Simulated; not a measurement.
## Al(111) + 1 ML Cl (hollow) / vacuum / Al(111) under bias

Does a monolayer on one electrode make the current depend on the sign of the bias? Case: Al(111) + 1 ML Cl (hollow) / vacuum / Al(111).

Main program and level: unnamed code; plane-wave DFT, PBE, PAW files; relaxation of a short slab with its outermost layers held, in the first sound run; inputs show where later runs differ.

## (1) Starting point

The cell holds 9 atoms: 8 Al and 1 Cl. Its edges and angles: a = 2.862 Å, b = 2.862 Å, c = 35.306 Å, α = 90.0°, β = 90.0°, γ = 120.0°. It derives from Al. Vacuum lies along c.

## (2) Relaxation of a short slab

The distances at the junction aren't known in advance. A short slab of four layers a side finds them cheaply; its lowest layers are held, and so are the top ones, which fixes the distance between the electrodes.

File input.yaml:

```yaml
crystal:
  lattice:
    - [2.862347037, 0.0, 0.0]
    - [-1.4311735185, 2.4788652485, 0.0]
    - [0.0, 0.0, 35.3057211622]
  atoms:
    - { symbol: Al, position: [0.0, 0.0, 0.1699441281] }
    - { symbol: Al, position: [0.3333333333, 0.6666666667, 0.2361401012] }
    - { symbol: Al, position: [0.6666666667, 0.3333333333, 0.3023360744] }
    - { symbol: Al, position: [0.0, 0.0, 0.3685320475] }
    - { symbol: Cl, position: [0.6666666667, 0.3333333333, 0.4190377924] }
    - { symbol: Al, position: [0.0, 0.0, 0.5464958885] }
    - { symbol: Al, position: [0.3333333333, 0.6666666667, 0.6126918616] }
    - { symbol: Al, position: [0.6666666667, 0.3333333333, 0.6788878347] }
    - { symbol: Al, position: [0.0, 0.0, 0.7450838078] }
kpoints:
  mp_grid: { grid: [10, 10, 1] }
hamiltonian:
  xc: pbe
scf:
  occupations: { method: fermi_dirac, width: 0.1 }
relax:
  f_tol: 0.03
  max_steps: 80
  constraints: [{ sites: [0, 1, 8, 7] }]
output:
  write_potential: true
  write_density: true
  volumetric_format: npy
```

Command:

```sh
dft run input.yaml --threads 8 --pin off --max-ram 14336MiB --backend cpu --events-out ev --progress --plain --runs-dir out
```

Numbers of over 12 decimals in the logs are rounded to 6 here.

The program printed:

```text
Engine: dft, aarch64-unknown-linux-gnu
Pseudopotentials: kind: paw
Pseudopotential: Al, paw, valence charge 3, recommended cutoff 420 eV (normal), Al.paw
Pseudopotential: Cl, paw, valence charge 7, recommended cutoff 420 eV (normal), Cl.paw
Functional definition: PBE
  parameter kappa = 0.804
  parameter beta = 0.066725
  exchange = pbe_x(kappa = kappa, mu = beta*pi^2/3)
  correlation = pbe_c(beta = beta)
Crystal: 9 atoms, lattice volume = 250.507 Å³
Basis set: ecut = 420 eV, 4929 PW (Γ), exchange–correlation on 40×40×480 points (8 copies of the dense FFT grid, shifted against one another)
Bands: 25, of which v1, the nominal top of the filled ones, is band 16 counted from 1 (15 counted from 0)
Symmetry: 6 space group operations
Space group: P3m1 (ITA 156), of the structure as read, at distance tolerance 6.3e-5 Å
k-points: 14 of 100 (time reversal used)
Non-local potential: Al, projectors of the file, l = 0: 2, l = 1: 2, l = 2: 1
Non-local potential: Cl, projectors of the file, l = 0: 2, l = 1: 2, l = 2: 2
PAW form: soft (Blöchl's): semilocal exchange-correlation on the pseudo side does not see the compensation charge
PAW one-centre angular grid: Al, 110 points (default); XC on 64 Gauss nodes
PAW one-centre angular grid: Cl, 110 points (default); XC on 64 Gauss nodes
Initial density: superposition of atomic densities (neutral atoms: chi_scale 0, normalization atom), corrected by the library's trained network
Initial wavefunctions: pseudopotential atomic-orbital guess
Functional: x = pbe(κ = 0.804, μ = 0.219515), c = pbe(β = 0.066725)
SCF iter   1: F=—  HF=-5379.296040 eV  |F-HF|=—  |Δ(HF+E_count)|=         —  Δρ=8.12e-3  dr2=3.05e1  ethr=1.77e-3  ⟨swp⟩=11.2  Hψ=2538  notcnv=0
preconditioner: auto → LDOS  [metal: Δε(μ)=0.126 eV  Ē_g=7.095 eV  σ=0.100 eV  W_gap=0.31  n_scr=20 (ndim 8)  ℏωp=12.6 eV  f_vac=0.299  D(μ)=3.27/eV (n_scr^D=16)  β→1.0]
SCF iter   2: F=—  HF=-5378.951876 eV  |F-HF|=—  |Δ(HF+E_count)|=   3.44e-1  Δρ=1.68e-3  dr2=1.51e-1  ethr=1.77e-3  ⟨swp⟩=2.6  Hψ=506  notcnv=0  defer=17
SCF iter   3: F=—  HF=-5378.948120 eV  |F-HF|=—  |Δ(HF+E_count)|=   3.76e-3  Δρ=1.06e-3  dr2=1.02e-2  ethr=4.86e-4  ⟨swp⟩=1.9  Hψ=407  notcnv=0  defer=18
SCF iter   4: F=—  HF=-5378.946436 eV  |F-HF|=—  |Δ(HF+E_count)|=   1.68e-3  Δρ=2.80e-4  dr2=9.31e-4  ethr=3.29e-5  ⟨swp⟩=2.1  Hψ=533  notcnv=0  defer=18
SCF iter   5: F=—  HF=-5378.946335 eV  |F-HF|=—  |Δ(HF+E_count)|=   1.01e-4  Δρ=8.98e-5  dr2=7.07e-5  ethr=3.00e-6  ⟨swp⟩=2.1  Hψ=500  notcnv=0  defer=18
SCF iter   6: F=-5378.946331 eV  HF=-5378.946331 eV  |F-HF|=4.06e-7  |Δ(HF+E_count)|=   4.15e-6  Δρ=2.38e-5  dr2=2.37e-6  ethr=7.26e-8  ⟨swp⟩=12.5  Hψ=3315  notcnv=0
SCF 1 converged in 6 iterations: F = -5378.946331 eV  dr2 = 2.37e-6
  Residual-converged pass: ⟨swp⟩=1.1  Hψ=407  notcnv=0  max |occ|·‖R‖ = 6.9e-9 eV (tolerance 1.0e-8 eV)  dr2=2.37e-6  dr2_onsite=1.25e-8  max |Δocc| = 1.2e-11
  greatest PAW one-centre occupation: 0.918 electrons in one spin orbital (limit 2), on the Cl atom at site 4 (counted from 0), in its partial waves of l = 0
relax step   1: F+E_penalty+E_count = -5378.94633139 eV  Δ(F+E_penalty+E_count) = +0.000e0 eV  max|allowed force component| = 1.375e-1 eV/Å  Δτ_max = 0.0000 Å  (6 SCF iters, dr2 threshold 2.25e-5 eV, accepted)
Initial density: handed on by an earlier stage of this run
Initial wavefunctions: those handed on with the density
iter 1 solved again at ethr=3.05e-4 eV; its pass at ethr=3.10e-3 eV (dr2=9.45e-2 eV) is discarded
SCF iter   1: F=—  HF=-5378.970360 eV  |F-HF|=—  |Δ(HF+E_count)|=         —  Δρ=3.65e-3  dr2=9.87e-2  ethr=3.05e-4  ⟨swp⟩=1.6  Hψ=1797  notcnv=0  defer=18
preconditioner: auto → LDOS  [metal: Δε(μ)=0.081 eV  Ē_g=7.061 eV  σ=0.100 eV  W_gap=0.20  n_scr=20 (ndim 8)  ℏωp=12.6 eV  f_vac=0.295  D(μ)=3.07/eV (n_scr^D=16)  β→1.0]
SCF iter   2: F=—  HF=-5378.965055 eV  |F-HF|=—  |Δ(HF+E_count)|=   5.31e-3  Δρ=2.09e-3  dr2=4.72e-2  ethr=3.05e-4  ⟨swp⟩=2.1  Hψ=561  notcnv=0  defer=18
SCF iter   3: F=—  HF=-5378.959138 eV  |F-HF|=—  |Δ(HF+E_count)|=   5.92e-3  Δρ=7.73e-4  dr2=3.82e-3  ethr=1.52e-4  ⟨swp⟩=2.1  Hψ=593  notcnv=0  defer=17
SCF iter   4: F=—  HF=-5378.958303 eV  |F-HF|=—  |Δ(HF+E_count)|=   8.35e-4  Δρ=1.15e-4  dr2=1.99e-4  ethr=1.23e-5  ⟨swp⟩=2.2  Hψ=512  notcnv=0  defer=17
SCF iter   5: F=—  HF=-5378.958272 eV  |F-HF|=—  |Δ(HF+E_count)|=   3.11e-5  Δρ=2.92e-5  dr2=1.07e-5  ethr=6.43e-7  ⟨swp⟩=2.1  Hψ=521  notcnv=0  defer=17
SCF iter   6: F=-5378.958273 eV  HF=-5378.958273 eV  |F-HF|=7.56e-8  |Δ(HF+E_count)|=   1.58e-6  Δρ=9.02e-6  dr2=3.61e-7  ethr=3.81e-9  ⟨swp⟩=11.5  Hψ=2752  notcnv=0
SCF 2 converged in 6 iterations: F = -5378.958273 eV  dr2 = 3.61e-7
relax step   2: F+E_penalty+E_count = -5378.95827349 eV  Δ(F+E_penalty+E_count) = -1.194e-2 eV  max|allowed force component| = 4.841e-2 eV/Å  Δτ_max = 0.1388 Å  (6 SCF iters, dr2 threshold 1.18e-6 eV, accepted)
SCF iter   1: F=—  HF=-5378.960007 eV  |F-HF|=—  |Δ(HF+E_count)|=         —  Δρ=9.18e-4  dr2=5.16e-3  ethr=1.80e-4  ⟨swp⟩=2.4  Hψ=914  notcnv=0  defer=20
preconditioner: auto → LDOS  [metal: Δε(μ)=0.055 eV  Ē_g=7.045 eV  σ=0.100 eV  W_gap=0.14  n_scr=20 (ndim 8)  ℏωp=12.6 eV  f_vac=0.295  D(μ)=3.15/eV (n_scr^D=16)  β→1.0]
SCF iter   2: F=—  HF=-5378.959662 eV  |F-HF|=—  |Δ(HF+E_count)|=   3.44e-4  Δρ=5.35e-4  dr2=2.85e-3  ethr=1.66e-5  ⟨swp⟩=2.5  Hψ=683  notcnv=0  defer=20
SCF iter   3: F=—  HF=-5378.959274 eV  |F-HF|=—  |Δ(HF+E_count)|=   3.88e-4  Δρ=1.72e-4  dr2=1.80e-4  ethr=9.19e-6  ⟨swp⟩=2.1  Hψ=459  notcnv=0  defer=20
SCF iter   4: F=—  HF=-5378.959238 eV  |F-HF|=—  |Δ(HF+E_count)|=   3.66e-5  Δρ=2.67e-5  dr2=1.18e-5  ethr=5.82e-7  ⟨swp⟩=2.1  Hψ=522  notcnv=0  defer=20
SCF iter   5: F=—  HF=-5378.959244 eV  |F-HF|=—  |Δ(HF+E_count)|=   6.07e-6  Δρ=7.01e-6  dr2=5.03e-7  ethr=3.82e-8  ⟨swp⟩=2.5  Hψ=528  notcnv=0  defer=20
SCF iter   6: F=-5378.959244 eV  HF=-5378.959244 eV  |F-HF|=7.43e-9  |Δ(HF+E_count)|=   6.82e-8  Δρ=2.24e-6  dr2=3.61e-8  ethr=3.23e-10  ⟨swp⟩=10.2  Hψ=2467  notcnv=0
SCF 3 converged in 6 iterations: F = -5378.959244 eV  dr2 = 3.61e-8
relax step   3: F+E_penalty+E_count = -5378.95924367 eV  Δ(F+E_penalty+E_count) = -9.702e-4 eV  max|allowed force component| = 3.917e-3 eV/Å  Δτ_max = 0.0352 Å  (6 SCF iters, accepted)
NSCF: frozen V_eff on 14 k-points
the band table was solved once a step of the walk had ended and its energy, with any forces and stress, was formed, with the checks that follow a solve (2833 applications of the Hamiltonian). They found nothing against the state; the energy, forces and stress were not computed again (output.eigenvalues in the input reference)
WARN: The output density's exchange-correlation potential varies sharply where the density is thin. Do not read a vacuum level from v_tot or v_xc, or from such a field of the output density. On a cell that repeats whose density bears no net charge and no dipole along the vacuum's axis use v_es (v_loc + v_h of the components); under efield.dipole_correction with no amplitude use v_es + v_field, which holds any externa [...]
SCF converged after 6 iterations
Free energy (F): -5378.959244 eV
Harris-Foulkes:  -5378.959244 eV  (|F-HF|=7.43e-9)
Internal energy: -5378.855152 eV  (E = F + TS)
E sigma→0 (E₀):  -5378.907198 eV
Entropy (-TS):   -0.104092 eV (-11.566 meV/atom)
Fermi energy:    3.158862 eV
--- Per-component energies (eV) ---
  E_band       = -61.953766
  E_kinetic    = 342.067155
  E_local      = -11103.529349  (includes V_loc(G=0)·N_el)
  E_nonlocal   = 111.917649
  E_hartree    = 5482.262114
  E_xc         = -423.186370
  E_vxc        = -351.307111  (∫ρ·V_xc dr)
  E_paw        = -4397.447745  (= ΣΔE_a)
  E_vpaw       = -25.640942  (= ΣTr[D̂ρ^β])
  E_aug_tail   = 0.000074  (compensation charges beyond the density's cutoff)
  E_ewald      = 4609.061321
  E_smearing   = -0.104092  (= −TS)
  E_closure    = -0.000000  (closes the sum)
  Σ components = -5378.959244   (vs F -5378.959244, Δ=0.00e0)
--- Forces (eV/Å), atoms counted from 1 ---
  atom   1  Al     0.00000000    -0.00000000    -0.14325644
  atom   2  Al     0.00000000     0.00000000     0.14952652
  atom   3  Al     0.00000000     0.00000000     0.00357791
  atom   4  Al     0.00000000     0.00000000     0.00117887
  atom   5  Cl     0.00000000    -0.00000000     0.00016108
  atom   6  Al     0.00000000    -0.00000000    -0.00391679
  atom   7  Al     0.00000000    -0.00000000    -0.00109383
  atom   8  Al    -0.00000000     0.00000000    -0.11488947
  atom   9  Al    -0.00000000     0.00000000     0.10870561
  max |Σ_I F_I| component: 6.55e-6 eV/Å
--- Band table (eV; the first three rows and the last of 14) ---
  k-point 0: bands = [... 12 lower, 2.0388, 2.0388, 2.5393, 4.3506, 5.2863, 6.6709, 6.9247, 7.8945, ... 5 higher]
  k-point 1: bands = [... 12 lower, 1.6528, 1.8410, 2.7627, 4.5705, 5.5003, 6.9008, 7.1532, 8.1028, ... 5 higher]
  k-point 2: bands = [... 12 lower, 1.3757, 2.2467, 3.4162, 5.1462, 6.0449, 7.1621, 7.2135, 7.7054, ... 5 higher]
  k-point 13: bands = [... 12 lower, 1.2078, 1.7484, 1.8500, 2.0416, 2.2206, 2.4011, 3.0898, 3.4023, ... 5 higher]
--- Relaxed structure (3 steps of the walk, 3 accepted, 0 SCFs on fresh bases) ---
  F+E_penalty+E_count = -5378.95924367 eV   max|allowed force component| = 3.917e-3 eV/Å
  atoms:
    - { symbol: Al, position: [-2.878355989807818e-17, -1.6447748512725936e-17, 0.169944] }
    - { symbol: Al, position: [0.333333, 0.666667, 0.236140] }
    - { symbol: Al, position: [0.666667, 0.333333, 0.304350] }
    - { symbol: Al, position: [-2.4143642545257727e-17, -1.6447748512725936e-17, 0.371466] }
    - { symbol: Cl, position: [0.666667, 0.333333, 0.421913] }
    - { symbol: Al, position: [-3.1952875314754645e-17, -1.644774851272594e-17, 0.544492] }
    - { symbol: Al, position: [0.333333, 0.666667, 0.612021] }
    - { symbol: Al, position: [0.666667, 0.333333, 0.678888] }
    - { symbol: Al, position: [-2.878355989807818e-17, -1.6447748512725936e-17, 0.7450838078] }
```

Elapsed: 3.9 s, on 8 threads of Arm Neoverse V2, shared host; peak memory 0.63 GiB; 26 s of CPU time.

This run has no spin polarisation although its electron count is odd.

Step by step:

| step | energy less that of the first step (eV) | largest force component (eV/Å) |
| --- | --- | --- |
| 1 | 0.0000 | 0.1375 |
| 2 | -0.0119 | 0.0484 |
| 3 | -0.0129 | 0.0039 |

Forces are held to the 6 operations that the run works with; a distortion that breaks them can't arise in this run.

The atoms that moved most (Å):

| atom | dx | dy | dz | length |
| --- | --- | --- | --- | --- |
| Al4 | 0.000 | 0.000 | 0.104 | 0.104 |
| Cl5 | 0.000 | 0.000 | 0.102 | 0.102 |
| Al3 | 0.000 | 0.000 | 0.071 | 0.071 |
| Al6 | 0.000 | 0.000 | -0.071 | 0.071 |
| Al7 | 0.000 | 0.000 | -0.024 | 0.024 |

Numbers from this step:

```yaml
free_energy: -5378.9592 eV
energy_at_zero_smearing: -5378.9072 eV
fermi_energy: 3.159 eV
```

The largest force component on a free atom ends at 0.0039 eV/Å, under the tolerance of 0.03, after 3 steps.

(Continued in part 2 of 2.)

[Logs are printed without paths, hosts, clocks, repeated set-up lines and the standing remarks that a program may print on its own settings, such as how far it seeks lower states.]

[Hosts, paths, dates, database ids (printed as entryN), source tags and the programs' standing remarks are cut or masked in the printed files.]
